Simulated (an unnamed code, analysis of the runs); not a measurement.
# Scatterers in a linear Te chain, part 5 of 6

Which defect blocks the current most, and in which spin?

unnamed code; DFT PBE, plane waves, PAW; relaxation of a chain's period (the session's first sound run).

So far, conductance of the junction (G₀): step 5 (transmission, 13 atoms, spin none, defect F placed at the side, bridge site) 2.1e-5; step 8 (transmission, 12 atoms, spin collinear, defect one Te replaced by Ta) 0.682. Also absolute moment (μB): step 7 (relaxation of the scattering region, 12 atoms, spin …) 3.65; step 8 3.77.

## 10. Relaxing the junction, 12 atoms, spin none, defect one Te replaced by Sr

This step: DFT PBE, plane waves, PAW; relaxation of a junction in a chain, ends held (unnamed code).

System of this step: linear Te chain, one Te replaced by Sr. The cell holds 12 atoms: 11 Te and 1 Sr. Its edges and angles: a = 7.500 Å, b = 7.500 Å, c = 34.056 Å, α = 90.0°, β = 90.0°, γ = 90.0°. Regions: held atoms, 7 atoms (7 Te); free atoms, 5 atoms (4 Te and 1 Sr). Vacuum lies along a and b. The structure's axis is c.

5 atoms at the defect are free to relax, while 7 stay where the perfect chain has them, so that the ends still repeat as a lead.

The input, input.yaml:

```yaml
crystal:
  lattice:
    - [7.5, 0.0, 0.0]
    - [0.0, 7.5, 0.0]
    - [0.0, 0.0, 34.0562853821]
  atoms:
    - { symbol: Te, position: [0.5, 0.5, 0.0] }
    - { symbol: Te, position: [0.5, 0.5, 0.080822784] }
    - { symbol: Te, position: [0.5, 0.5, 0.161645567] }
    - { symbol: Te, position: [0.5, 0.5, 0.242468351] }
    - { symbol: Te, position: [0.5, 0.5, 0.323291134] }
    - { symbol: Te, position: [0.5, 0.5, 0.404113918] }
    - { symbol: Sr, position: [0.5, 0.5, 0.5] }
    - { symbol: Te, position: [0.5, 0.5, 0.595886082] }
    - { symbol: Te, position: [0.5, 0.5, 0.676708866] }
    - { symbol: Te, position: [0.5, 0.5, 0.757531649] }
    - { symbol: Te, position: [0.5, 0.5, 0.838354433] }
    - { symbol: Te, position: [0.5, 0.5, 0.919177216] }
kpoints:
  mp_grid: { grid: [1, 1, 2] }
scf:
  occupations: { method: fermi_dirac, width: 0.05 }
hamiltonian:
  xc: pbe
relax:
  constraints: [{ sites: [0, 1, 2, 3, 9, 10, 11] }]
  f_tol: 0.03
  max_steps: 40
```

Started as:

```
$ dft run input.yaml --threads 4 --pin off --max-ram 8192MiB --backend cpu --events-out ev --progress --plain --runs-dir out
```

Numbers of over 12 decimals in the logs are rounded to 6 here.

What it wrote:

```text
[...]
Crystal: 12 atoms, lattice volume = 1915.666 Å³
Basis set: ecut = 420 eV, 37473 PW (Γ), exchange–correlation on 108×108×480 points (8 copies of the dense FFT grid, shifted against one another)
Bands: 112, of which v1, the nominal top of the filled ones, is band 93 counted from 1 (92 counted from 0)
Symmetry: 16 space group operations
[...]
k-points: 2
[...]
SCF iter   1: F=—  HF=-80317.267821 eV  |F-HF|=—  |Δ(HF+E_count)|=         —  Δρ=3.49e-3  dr2=6.16e0  ethr=1.77e-3  ⟨swp⟩=12.5  Hψ=1106  notcnv=0
[...]
SCF iter  10: F=-80317.129284 eV  HF=-80317.129288 eV  |F-HF|=3.58e-6  |Δ(HF+E_count)|=   1.59e-6  Δρ=7.14e-6  dr2=4.51e-6  ethr=1.21e-8  ⟨swp⟩=4.5  Hψ=667  notcnv=0
SCF 1 converged in 10 iterations: F = -80317.129284 eV  dr2 = 4.51e-6
[...]
relax step   1: F+E_penalty+E_count = -80317.12928417 eV  Δ(F+E_penalty+E_count) = +0.000e0 eV  max|allowed force component| = 1.256e0 eV/Å  Δτ_max = 0.0000 Å  (10 SCF iters, dr2 threshold 2.25e-5 eV, accepted)
[...]
SCF iter   8: F=-80317.354128 eV  HF=-80317.354178 eV  |F-HF|=4.99e-5  |Δ(HF+E_count)|=   1.76e-5  Δρ=2.59e-5  dr2=5.74e-5  ethr=5.30e-8  ⟨swp⟩=3.5  Hψ=748  notcnv=0
SCF 2 converged in 8 iterations: F = -80317.354128 eV  dr2 = 5.74e-5
[...]
relax step   2: F+E_penalty+E_count = -80317.35412809 eV  Δ(F+E_penalty+E_count) = -2.248e-1 eV  max|allowed force component| = 1.309e-1 eV/Å  Δτ_max = 0.1844 Å  (8 SCF iters, dr2 threshold 9.86e-5 eV, accepted)
SCF iter   1: F=—  HF=-80317.359247 eV  |F-HF|=—  |Δ(HF+E_count)|=         —  Δρ=2.88e-4  dr2=3.43e-2  ethr=1.03e-4  ⟨swp⟩=4.0  Hψ=334  notcnv=0  defer=14
[...]
SCF iter   8: F=-80317.357213 eV  HF=-80317.357214 eV  |F-HF|=2.90e-7  |Δ(HF+E_count)|=   4.25e-8  Δρ=2.54e-6  dr2=3.79e-7  ethr=5.76e-10  ⟨swp⟩=4.0  Hψ=771  notcnv=0
SCF 3 converged in 8 iterations: F = -80317.357213 eV  dr2 = 3.79e-7
relax step   3: F+E_penalty+E_count = -80317.35721331 eV  Δ(F+E_penalty+E_count) = -3.085e-3 eV  max|allowed force component| = 2.067e-2 eV/Å  Δτ_max = 0.0139 Å  (8 SCF iters, dr2 threshold 1.07e-6 eV, accepted)
[...]
SCF iter   4: F=-80317.357214 eV  HF=-80317.357214 eV  |F-HF|=2.48e-8  |Δ(HF+E_count)|=   2.34e-9  Δρ=6.50e-7  dr2=2.68e-8  ethr=5.38e-11  ⟨swp⟩=4.0  Hψ=644  notcnv=0
SCF 4 converged in 4 iterations: F = -80317.357214 eV  dr2 = 2.68e-8
relax step   4: F+E_penalty+E_count = -80317.35721359 eV  Δ(F+E_penalty+E_count) = -2.774e-7 eV  max|allowed force component| = 2.066e-2 eV/Å  Δτ_max = 0.0000 Å  (4 SCF iters, accepted)
SCF converged after 4 iterations
Free energy (F): -80317.357214 eV
[...]
Internal energy: -80317.202228 eV  (E = F + TS)
E sigma→0 (E₀):  -80317.279721 eV
Entropy (-TS):   -0.154985 eV (-12.915 meV/atom)
Fermi energy:    -2.059934 eV
[...]
--- Forces (eV/Å), atoms counted from 1 ---
  atom   1  Te    -0.00000000     0.00000000     0.00000000
  atom   2  Te     0.00000000     0.00000000    -0.04434543
  atom   3  Te    -0.00000000    -0.00000000     0.24366084
  atom   4  Te     0.00000000     0.00000000     0.37667815
  atom   5  Te     0.00000000     0.00000000    -0.02065802
  atom   6  Te     0.00000000     0.00000000     0.00039193
  atom   7  Sr     0.00000000     0.00000000     0.00000000
  atom   8  Te    -0.00000000     0.00000000    -0.00039193
  atom   9  Te     0.00000000     0.00000000     0.02065802
  atom  10  Te     0.00000000     0.00000000    -0.37667815
  atom  11  Te    -0.00000000     0.00000000    -0.24366084
  atom  12  Te     0.00000000     0.00000000     0.04434543
  max |Σ_I F_I| component: 6.94e-17 eV/Å
--- Relaxed structure (4 steps of the walk, 4 accepted, 0 SCFs on fresh bases) ---
  F+E_penalty+E_count = -80317.35721359 eV   max|allowed force component| = 2.066e-2 eV/Å
  atoms:
    - { symbol: Te, position: [0.5, 0.5, 0.0] }
    - { symbol: Te, position: [0.5, 0.5, 0.080823] }
    - { symbol: Te, position: [0.5, 0.5, 0.161645567] }
    - { symbol: Te, position: [0.5, 0.5, 0.242468] }
    - { symbol: Te, position: [0.5, 0.5, 0.325168] }
    - { symbol: Te, position: [0.5, 0.5, 0.409782] }
    - { symbol: Sr, position: [0.5, 0.5, 0.5] }
    - { symbol: Te, position: [0.5, 0.5, 0.590218] }
    - { symbol: Te, position: [0.5, 0.5, 0.674832] }
    - { symbol: Te, position: [0.5, 0.5, 0.757531649] }
    - { symbol: Te, position: [0.5, 0.5, 0.838354433] }
    - { symbol: Te, position: [0.5, 0.5, 0.919177] }
```

The job ended after 20 s (4 threads of Arm Neoverse V2, shared host; peak memory 2.4 GiB; 76 s of CPU time).

The steps of the relaxation:

| step | energy less that of the first step (eV) | largest force component (eV/Å) |
| --- | --- | --- |
| 1 | 0.0000 | 1.2559 |
| 2 | -0.2248 | 0.1309 |
| 3 | -0.2279 | 0.0207 |
| 4 | -0.2279 | 0.0207 |

The run keeps the 16 symmetry operations that it works with, so distortions that break them were not tested.

The atoms that moved most (Å):

| atom | dx | dy | dz | length |
| --- | --- | --- | --- | --- |
| Te6 | 0.000 | 0.000 | 0.193 | 0.193 |
| Te8 | 0.000 | 0.000 | -0.193 | 0.193 |
| Te5 | 0.000 | 0.000 | 0.064 | 0.064 |
| Te9 | 0.000 | 0.000 | -0.064 | 0.064 |

This step gave:

```
energy at zero smearing : -80317.2797 eV
```

The largest force component on a free atom ends at 0.021 eV/Å, under the limit of 0.03. Sr ends nearest to Te at 3.07 Å and Te at 3.07 Å.

## 11. Transmission, 12 atoms, spin none, defect one Te replaced by Sr

This step: DFT PBE, plane waves, PAW; transmission of a junction in a chain (unnamed code).

The transmission is computed for this geometry, without spin, unlike the transmission run before.

The input, input.yaml:

```yaml
crystal:
  lattice:
    - [7.5, 0.0, 0.0]
    - [0.0, 7.5, 0.0]
    - [0.0, 0.0, 34.0562853821]
  atoms:
    - { symbol: Te, position: [0.5, 0.5, 0.0] }
    - { symbol: Te, position: [0.5, 0.5, 0.080822784] }
    - { symbol: Te, position: [0.5, 0.5, 0.161645567] }
    - { symbol: Te, position: [0.5, 0.5, 0.242468351] }
    - { symbol: Te, position: [0.5, 0.5, 0.3251682435] }
    - { symbol: Te, position: [0.5, 0.5, 0.4097819297] }
    - { symbol: Sr, position: [0.5, 0.5, 0.5] }
    - { symbol: Te, position: [0.5, 0.5, 0.5902180703] }
    - { symbol: Te, position: [0.5, 0.5, 0.6748317565] }
    - { symbol: Te, position: [0.5, 0.5, 0.757531649] }
    - { symbol: Te, position: [0.5, 0.5, 0.838354433] }
    - { symbol: Te, position: [0.5, 0.5, 0.919177216] }
kpoints:
  mp_grid: { grid: [1, 1, 4] }
scf:
  occupations: { method: fermi_dirac, width: 0.05 }
hamiltonian:
  xc: pbe
output:
  transmission:
    e_range: [-2, 2]
    de: 0.035
    kmesh: [1, 1]
    reduced_basis: true
    leads: [[11, 0]]
  dos: { projected: true, e_range: [-4, 3] }
  write_potential: true
  write_density: true
  volumetric_format: npy
```

What it wrote:

```text
[...]
Crystal: 12 atoms, lattice volume = 1915.666 Å³
Basis set: ecut = 420 eV, 37473 PW (Γ)
Bands: 112, of which v1, the nominal top of the filled ones, is band 93 counted from 1 (92 counted from 0)
Symmetry: 16 space group operations
[...]
k-points: 3 of 4
[...]
SCF iter   1: F=—  HF=-80317.544319 eV  |F-HF|=—  |Δ(HF+E_count)|=         —  Δρ=3.82e-3  dr2=8.16e0  ethr=1.77e-3  ⟨swp⟩=13.7  Hψ=1706  notcnv=0
[...]
SCF iter  13: F=-80317.373155 eV  HF=-80317.373155 eV  |F-HF|=7.30e-8  |Δ(HF+E_count)|=   6.33e-9  Δρ=1.04e-6  dr2=8.45e-8  ethr=5.38e-11  ⟨swp⟩=13.7  Hψ=1022  notcnv=0
SCF 1 converged in 13 iterations: F = -80317.373155 eV  dr2 = 8.45e-8
[...]
transmission: 43 of 258 steps passed
transmission: 86 of 258 steps passed
[...]
transmission: 258 of 258 steps passed
[...]
SCF converged after 13 iterations
Free energy (F): -80317.373155 eV
[...]
Internal energy: -80317.222611 eV  (E = F + TS)
E sigma→0 (E₀):  -80317.297883 eV
Entropy (-TS):   -0.150543 eV (-12.545 meV/atom)
Fermi energy:    -2.064764 eV
[...]
--- Band table (eV) ---
  k-point 0: bands = [... 89 lower, -2.5480, -2.4617, -2.4617, -2.0393, -2.0393, -1.7469, -1.7469, -1.4206, ... 15 higher]
  k-point 1: bands = [... 89 lower, -2.4251, -2.4251, -2.3494, -2.0696, -2.0696, -1.7287, -1.7287, -1.4252, ... 15 higher]
  k-point 2: bands = [... 89 lower, -2.3885, -2.3885, -2.1354, -2.1016, -2.1016, -1.7119, -1.7119, -1.4910, ... 15 higher]
--- Transmission ---
  basis      : 497 plane waves across, 43 finite elements along
  points     : 1, standing for a mesh of 1 x 1
[...]
filled         : 34.9 meV under the level at which it is neutral
    channels       : 3.000000e0 a spin
[...]
junction   : crystal 0 to crystal 0, 0.68 to 31.98 Å
    transmission   : 4.789765e-1 a spin
[...]
conductance    : 6.5698e13 S/m² at 300 K (6.5674e13 on every other energy)
[...]
resistance     : 1.2801e-2 Ω µm² beyond half of each lead's own
```

Wall time 48 s (4 threads); peak memory 3.2 GiB; 2.9 min of CPU time.

Numbers from this step:

| Quantity | Value |
| --- | --- |
| energy at zero smearing | -80317.2979 eV |
| transmission at the energy nearest the Fermi level, one spin | 0.4790 |
| step of the lead's Hamiltonian | 61.1 meV |
| conductance of the junction | 0.4770 G₀ |

The transmission, one spin by energy, zero at the Fermi level:

| energy (eV) | transmission, one spin |
| --- | --- |
| -2.000 | 0.221 |
| -1.790 | 0.227 |
| -1.615 | 0.240 |
| -1.405 | 0.272 |
| -1.195 | 0.307 |
| -0.985 | 0.366 |
| -0.810 | 0.417 |
| -0.600 | 0.443 |
| -0.390 | 0.459 |
| -0.215 | 0.480 |
| -0.005 | 0.479 |
| 0.205 | 0.436 |
| 0.415 | 0.423 |
| 0.590 | 0.457 |
| 0.800 | 0.580 |
| 1.010 | 0.955 |
| 1.045 | 1.000 |
| 1.185 | 0.228 |
| 1.395 | 0.0131 |
| 1.605 | 0.0679 |
| 1.815 | 0.100 |

Table of open channels of the lead, one spin by energy, zero at the Fermi level:

| energy (eV) | open channels of the lead, one spin |
| --- | --- |
| -2.000 | 3 |
| -1.790 | 3 |
| -1.615 | 3 |
| -1.405 | 3 |
| -1.195 | 3 |
| -0.985 | 3 |
| -0.810 | 3 |
| -0.600 | 3 |
| -0.390 | 3 |
| -0.215 | 3 |
| -0.005 | 3 |
| 0.205 | 3 |
| 0.415 | 3 |
| 0.590 | 3 |
| 0.800 | 1 |
| 1.010 | 1 |
| 1.185 | 1 |
| 1.395 | 1 |
| 1.605 | 1 |
| 1.815 | 1 |

Projected DOS an atom over height of the atomic layer and energy from the Fermi level. Layers: Te Te Te Te Te Te Sr Te Te Te Te Te (hydrogen named only where alone); broadened by a Gaussian of 0.15 eV, since few k-points sample the long cell.

Ten even steps from '0' (0.00 states/eV) to '9' (2.69 states/eV), each cell a mean:
```
000000400000
101001710010
322111511122
765421312456
235651015653
322463036422
442366066324
154248084245
423318081332
332408080423
242429092424
636379097363
354395059345
743761016734
779941014997
789522022598
122001010022
000000000000
100011011000
110122022101
000000000000
000000000000
```
Columns: height of the atomic layer (Å) from 0 to 31.3 (not evenly spaced); rows upwards: energy from the Fermi level (eV) from -3.98 to 1.47.

The conductance is 0.477 G₀, with 3 channels a spin open in the lead. The lead's Hamiltonian steps by 61.1 meV, which the program calls too much for a lead.

## 12. Conductance and thermopower from T(E), 12 atoms (run 2)

This step: Landauer integrals over the computed T(E), interpolated linearly between its energies (analysis of the runs above).

Numbers from this step:

```
conductance at 300 K, interpolated from T(E) : 0.4768 G₀
thermopower at 300 K                         : 2.169 μV/K
Lorenz number over L0                        : 0.9915
```

T(E) held rigid; rough near sharp steps of T(E). Table of conductance at 300 K by shift of the leads' level:

shift of the leads' level (eV), conductance at 300 K (G₀) and a bar:
```
    -1.65      0.237 #######
    -1.55      0.250 ########
    -1.45      0.265 ########
    -1.40      0.273 #########
    -1.30      0.288 #########
    -1.20      0.306 ##########
    -1.10      0.331 ###########
    -1.05      0.345 ###########
    -0.95      0.377 ############
    -0.85      0.406 #############
    -0.75      0.427 ##############
    -0.65      0.439 ##############
    -0.60      0.442 ##############
    -0.50      0.449 ###############
    -0.40      0.458 ###############
    -0.30      0.470 ###############
    -0.20      0.481 ################
    -0.15      0.484 ################
    -0.05      0.483 ################
     0.05      0.468 ###############
     0.15      0.447 ##############
     0.20      0.438 ##############
     0.30      0.425 ##############
     0.40      0.424 ##############
     0.50      0.436 ##############
     0.60      0.462 ###############
     0.65      0.482 ################
     0.75      0.542 ##################
     0.85      0.648 #####################
     0.95      0.819 ###########################
     1.05      0.909 ##############################
     1.10      0.759 #########################
     1.20      0.227 #######
     1.30      0.021 
     1.40      0.016 
     1.45      0.029 
     1.55      0.055 #
     1.65      0.076 ##
```

T(E) held rigid; rough near sharp steps of T(E). The thermopower at 300 K by shift of the leads' level:

| shift of the leads' level (eV) | thermopower at 300 K (μV/K) |
| --- | --- |
| -1.65 | -3.27 |
| -1.55 | -4.33 |
| -1.40 | -4.02 |
| -1.30 | -4.14 |
| -1.20 | -5.03 |
| -1.10 | -6.10 |
| -0.95 | -6.12 |
| -0.85 | -4.62 |
| -0.75 | -2.72 |
| -0.65 | -1.42 |
| -0.50 | -1.23 |
| -0.40 | -1.68 |
| -0.30 | -1.88 |
| -0.15 | -0.618 |
| -0.05 | 1.23 |
| 0.05 | 2.92 |
| 0.15 | 3.36 |
| 0.30 | 1.26 |
| 0.40 | -0.954 |
| 0.50 | -3.20 |
| 0.65 | -6.93 |
| 0.75 | -10.8 |
| 0.85 | -15.6 |
| 0.95 | -15.7 |
| 1.10 | 41.6 |
| 1.20 | 129 |
| 1.30 | 236 |
| 1.40 | -83.6 |
| 1.55 | -31.7 |
| 1.65 | -17.6 |

The two levels move by half the bias each and T(E) is held rigid. Table of current from the zero-bias T(E) by bias:

| bias (V) | current from the zero-bias T(E) (μA) |
| --- | --- |
| 0.000 | 0 |
| 0.100 | 3.69 |
| 0.200 | 7.36 |
| 0.300 | 11.0 |
| 0.400 | 14.6 |
| 0.500 | 18.1 |
| 0.600 | 21.6 |
| 0.700 | 25.0 |
| 0.800 | 28.5 |
| 0.900 | 31.9 |
| 1.000 | 35.3 |
| 1.100 | 38.7 |
| 1.200 | 42.2 |
| 1.300 | 45.8 |
| 1.400 | 49.4 |
| 1.500 | 53.1 |
| 1.600 | 56.9 |
| 1.700 | 60.9 |
| 1.800 | 65.1 |
| 1.900 | 69.5 |
| 2.000 | 74.3 |

The thermopower is 2.17 μV/K. The Lorenz ratio is 0.99, where the Wiedemann-Franz law gives 1. Moving the level by up to 0.1 eV either way gives 0.25 to 3.3 μV/K.

(Part 5 of 6 ends here.)

[Logs are printed without paths, hosts, clocks, repeated set-up lines and the standing remarks that a program may print on its own settings, such as how far it seeks lower states.]

[Hosts, paths, dates, database ids (printed as entryN), source tags and the programs' standing remarks are cut or masked in the printed files.]
